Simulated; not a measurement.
**Ta(110) / 1 layer Mo(110) / Ta(110): conductance against the thread count**

A convergence study of Ta(110) / 1 layer Mo(110) / Ta(110) over the thread count.

Program: an electronic-structure code. Level of theory: plane-wave DFT, PBE, PAW files; ballistic transport by layer matching (Landauer), zero bias. Results are calculated unless marked as measured.

This is a report of a sequence of runs, with most program output left out.

### Step 1. The starting structure

The cell holds 10 atoms: 9 Ta and 1 Mo. Cell: a = 2.860 Å, b = 2.860 Å, c = 23.038 Å, α = 90.0°, β = 90.0°, γ = 109.5°. It derives from Ta and Mo. Regions: lead, 9 atoms (9 Ta); films, 1 atom (1 Mo). The structure is stacked along c, and the current runs across the ab planes.

### Step 2. Rung 1

This rung of a ladder sets the thread count to 1. Energies from -0.27 to 0.27 eV in steps of 0.036 eV cover the slope of the Fermi function at 300 K, so the program can form a conductance.

input.yaml reads:

```yaml
crystal:
  lattice:
    - [1.65128, -2.3352625713, 0.0]
    - [1.65128, 2.3352625713, 0.0]
    - [0.0, 0.0, 23.0379326637]
  atoms:
    - { symbol: Ta, position: [0.0, 0.0, 0.0506829889] }
    - { symbol: Ta, position: [0.5, 0.5, 0.1520489667] }
    - { symbol: Ta, position: [0.0, 0.0, 0.2534149445] }
    - { symbol: Ta, position: [0.5, 0.5, 0.3547809224] }
    - { symbol: Mo, position: [0.0, 0.0, 0.4493170111] }
    - { symbol: Ta, position: [0.5, 0.5, 0.5438530998] }
    - { symbol: Ta, position: [0.0, 0.0, 0.6452190776] }
    - { symbol: Ta, position: [0.5, 0.5, 0.7465850555] }
    - { symbol: Ta, position: [0.0, 0.0, 0.8479510333] }
    - { symbol: Ta, position: [0.5, 0.5, 0.9493170111] }
kpoints:
  mp_grid: { grid: [12, 12, 2] }
hamiltonian:
  xc: pbe
scf:
  occupations: { method: fermi_dirac, width: 0.1 }
output:
  transmission:
    leads: [[0, 1]]
    kmesh: [18, 18]
    e_range: [-0.27, 0.27]
    de: 0.036
```

The run is started by

```console
$ dft run input.yaml --threads 1 --pin off --max-ram 12288MiB --backend cpu --events-out ev --progress --plain --runs-dir out
```

Run time: 6.5 min. Hardware: 1 thread of Arm Neoverse N1, shared host; peak memory 0.92 GiB.

This step gave:

```yaml
free_energy: -94346.6365 eV
energy_at_zero_smearing: -94346.4291 eV
fermi_energy: 18.83 eV
cell_area: 7.712 Å²
step_of_the_lead_s_potential: 1 meV
ballistic_conductance_of_the_lead: 1.77e15 S/m²
estimated_errors_of_the_lead_s_conductance: 0, 9.5, 0.3 % (band edges, k-mesh, distance from neutral)
lead_conductance_per_cell: 1.758 G₀
conductance_of_the_junction: 1.29e15 S/m²
junction_conductance_per_cell: 1.282 G₀
estimated_errors_of_the_junction_s_conductance: 0.1, 0, 7.9, 0.2, 0.5 % (energy step, band edges, k-mesh, leads' steps, distance from neutral)
area_resistance_that_the_stack_adds_contact_term_taken_off_spin_by_spin: 0.2099 fΩ m²
```

Per spin. Transmission, zone mean against energy, zero at the Fermi level:

```tsv
energy (eV)	transmission, zone mean
-0.270	1.42
-0.234	1.44
-0.198	1.43
-0.162	1.37
-0.126	1.35
-0.090	1.33
-0.054	1.32
-0.018	1.31
0.018	1.27
0.054	1.23
0.090	1.21
0.126	1.19
0.162	1.16
0.198	1.12
0.234	1.08
0.270	1.06
```

Per spin. Open channels, zone mean, lead against energy, zero at the Fermi level:

```tsv
energy (eV)	open channels, zone mean, lead
-0.270	2.05
-0.234	2.02
-0.198	2.02
-0.162	1.90
-0.126	1.84
-0.090	1.81
-0.054	1.78
-0.018	1.78
0.018	1.75
0.054	1.71
0.090	1.68
0.126	1.60
0.162	1.55
0.198	1.50
0.234	1.40
0.270	1.33
```

Transmission over k1 and k2. At -0.0180 eV from the Fermi level (the log's summary may quote the solved energy on the other side of it).

Values, 12 rows by 16 columns, each cell a mean:
```
1.85 1.81 1.55 1.04 0.60 0.43 1.02 1.68 1.75 1.87 2.08 1.59 0.98 1.22 1.77 1.97
1.56 1.32 1.25 0.87 0.72 1.20 0.32 0.47 1.43 1.58 2.12 1.58 0.99 1.00 1.22 1.60
0.95 0.75 0.69 0.80 0.86 1.09 0.90 0.37 0.32 0.54 1.09 1.09 0.99 0.99 0.99 0.99
1.38 0.33 1.11 1.18 1.11 1.33 1.47 1.68 1.44 1.64 1.69 1.57 1.15 1.38 1.88 1.63
1.93 1.51 0.35 0.20 0.79 1.56 2.31 2.07 1.72 1.96 2.03 1.59 0.91 1.42 2.02 1.95
1.86 1.76 1.37 0.49 0.52 1.51 1.91 1.57 1.58 1.64 1.82 1.41 0.45 0.87 1.58 1.80
1.93 1.90 1.77 1.00 0.82 1.64 2.01 1.86 1.62 1.92 2.21 1.53 0.57 0.07 0.82 1.73
1.90 2.03 2.25 1.51 1.23 1.73 1.93 1.91 1.75 2.10 1.83 1.39 1.08 0.99 0.95 0.63
0.95 0.98 0.98 0.99 0.99 1.22 1.23 0.84 0.62 0.71 1.05 1.10 0.89 0.84 0.53 0.57
1.33 1.26 1.01 0.99 0.99 1.38 1.68 0.94 0.79 0.05 0.60 1.15 0.82 0.79 1.01 1.05
1.85 1.93 1.63 1.10 0.98 1.84 2.19 1.80 1.68 1.42 0.71 0.65 0.62 1.06 1.65 1.79
1.88 1.91 1.73 1.27 0.96 1.56 1.95 1.91 1.83 1.89 1.68 1.01 0.88 1.23 1.69 1.87
```
Columns: k1 (b1) from -0.5 to 0.444; rows upwards: k2 (b2) from -0.5 to 0.444.

The lead's potential steps by 1 meV from period to period, small in itself. The program estimates the junction's conductance to 7.9 % from the k-mesh, 0.5 % from the leads' distance from neutral and 0.2 % from their steps.

By hand: 1/G − 1/G_lead = 1/1.288 − 1/1.766 = 0.210 fΩ m² with G in 10¹⁵ S/m².

### Step 3. Rung 2

This rung of a ladder sets the thread count to 2.

input.yaml is that of step 2.

The run is started by

```console
$ dft run input.yaml --threads 2 --pin off --max-ram 12288MiB --backend cpu --events-out ev --progress --plain --runs-dir out
```

Wall time 5 min (2 threads); peak memory 1 GiB.

Per spin. The transmission, zone mean by energy, zero at the Fermi level:

```tsv
energy (eV)	transmission, zone mean
-0.270	1.42
-0.234	1.44
-0.198	1.43
-0.162	1.37
-0.126	1.35
-0.090	1.33
-0.054	1.32
-0.018	1.31
0.018	1.27
0.054	1.23
0.090	1.21
0.126	1.19
0.162	1.16
0.198	1.12
0.234	1.08
0.270	1.06
```

The conductance of the junction is 1.3e15 S/m², 0 % under the 1.3e15 S/m² of the last finished run, within the error estimates, leads' steps apart, of 7.9 and 7.9 %.

### Step 4. Rung 3

This rung of a ladder sets the thread count to 4.

input.yaml is that of step 3.

The run is started by

```console
$ dft run input.yaml --threads 4 --pin off --max-ram 12288MiB --backend cpu --events-out ev --progress --plain --runs-dir out
```

Elapsed: 1.9 min, on 4 threads; peak memory 1.1 GiB; 6.7 min of CPU time.

The conductance of the junction is 1.3e15 S/m², 0 % under the 1.3e15 S/m² of the last finished run, within the error estimates, leads' steps apart, of 7.9 and 7.9 %.

### Step 5. Rung 4

This rung of a ladder sets the thread count to 8.

input.yaml is that of step 4.

The run is started by

```console
$ dft run input.yaml --threads 8 --pin off --max-ram 12288MiB --backend cpu --events-out ev --progress --plain --runs-dir out
```

It took 67 s on 8 threads; peak memory 1.3 GiB.

Per spin. Transmission, zone mean against energy, zero at the Fermi level:

```tsv
energy (eV)	transmission, zone mean
-0.270	1.42
-0.234	1.44
-0.198	1.43
-0.162	1.37
-0.126	1.35
-0.090	1.33
-0.054	1.32
-0.018	1.31
0.018	1.27
0.054	1.23
0.090	1.21
0.126	1.19
0.162	1.16
0.198	1.12
0.234	1.08
0.270	1.06
```

The conductance of the junction is 1.3e15 S/m², 0 % under the 1.3e15 S/m² of the last finished run, within the error estimates, leads' steps apart, of 7.9 and 7.9 %.

### Step 6. The ladder

Times are wall times on the hardware named with each run. The series side by side:

```tsv
no.	rung	conductance of the junction (S/m²)	area resistance that the stack adds (contact term taken off, spin by spin) (fΩ m²)	time	memory (GiB)
1	1	1.29e15	0.2099	6.5 min	0.92
2	2	1.29e15	0.2099	5 min	1.0
3	4	1.29e15	0.2099	1.9 min	1.1
4	8	1.29e15	0.2099	67 s	1.3
```

The runs together. The transmission, zone mean, 1 = 2 = 4 = 8 by energy, zero at the Fermi level:

```tsv
energy (eV)	transmission, zone mean, 1 = 2 = 4 = 8
-0.270	1.42
-0.234	1.44
-0.198	1.43
-0.162	1.37
-0.126	1.35
-0.090	1.33
-0.054	1.32
-0.018	1.31
0.018	1.27
0.054	1.23
0.090	1.21
0.126	1.19
0.162	1.16
0.198	1.12
0.234	1.08
0.270	1.06
```

### Step 7. Outcome

| Quantity | Value |
| --- | --- |
| conductance, thread count 1 | 1.288×10¹⁵ S/m² |
| conductance, thread count 2 | 1.288×10¹⁵ S/m² |
| conductance, thread count 4 | 1.288×10¹⁵ S/m² |
| conductance, thread count 8 | 1.288×10¹⁵ S/m² |

**Reading.** Over the ladder the conductance spans 0 %. From 1 to 8 threads the wall time goes from 6.5 min to 67 s, a factor of 5.8; the host was shared, so this is rough. The conductance moves by 0 % at most.

[Logs are printed without paths, hosts, clocks, repeated set-up lines and the standing remarks that a program may print on its own settings, such as how far it seeks lower states.]

[Hosts, paths, dates, database ids (printed as entryN), source tags and the programs' standing remarks are cut or masked in the printed files.]
